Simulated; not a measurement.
# AlB2/SiC/TaN: predicting the current at a higher bias

**Method.** Plane waves with PAW datasets, PBE. The lower electrode is AlB2 (AlB2 0001), the upper TaN (rock salt 111) and the barrier 4 atomic planes of SiC (wurtzite 0001), 7.6 Å between the electrodes' last planes; the interfaces come from a short slab relaxed first (with D3(BJ) where the barrier is layered). Density and potential are solved under bias with the ions held; a positive bias raises the lower lead's Fermi level. The zero-bias conductance is G₀ = 2.31e14 S/m². The mesh check is the change of the current on every other mesh point.

Runs in hand:

```tsv
V (V)	J (ampere/m²)	J / G₀V	mesh check (%)	lead misfit (meV)
−1.00	−1.54e14	0.6677	1	88
+1.00	1.17e14	0.5042	16	42
```

**Question.** Write J = G₀V (1 + aV + bV²), the first terms of a series in the bias, fix a and b from the two rows, and predict J at +1.5 V.

**Worked fit.** The odd part gives a = (0.5042 − 0.6677) / (2 × 1) = −0.082 V⁻¹, and the even part b = ((0.5042 + 0.6677) / 2 − 1) / 1² = −0.414 V⁻². At 1.5 V the bracket is 1 + (−0.123) + (−0.932) = −0.054, so J = −1.88e13 ampere/m².

**The withheld run.** The run gave 1.42e14 ampere/m² (J / G₀V = 0.408), with a mesh check of 2 %. The series gives a current of the wrong sign, so it fails outright. A simple tunnel barrier gives b > 0; here it is negative. Whether higher terms of the series or mesh errors of the fitted rows make the miss wasn't traced.

**Limits.** The interfaces are ideal, one cell wide, strained to a common net and relaxed from one registry with their symmetry kept. No spin-orbit coupling, phonons, disorder or image charges enter. The rows shown are chosen by tests on error estimates (under 100 to 120 %), lead steps (under 150 meV, though the program warns over 25), intact interfaces and, for fits, a steady trend in the rows shown; the data set holds 87 series of this kind, and not all pass.

What the underlying runs cost (PBE, cutoff 420 eV), all on 4 threads of Arm Neoverse V1, shared host:

| run | formula | atoms | k-mesh | wall time |
| --- | --- | --- | --- | --- |
| cell relaxation | TaN | 6 | 12×12×4 | 9.1 s |
| relaxation of atoms | TaAlSi2B2C2N | 18 | 8×8×1 | 55 s |
| SCF and current under bias | Ta8Al7Si2B16C2N8 | 43 | 12×12×1 | 31 min |

[Logs are printed without paths, hosts, clocks, repeated set-up lines and the standing remarks that a program may print on its own settings, such as how far it seeks lower states.]
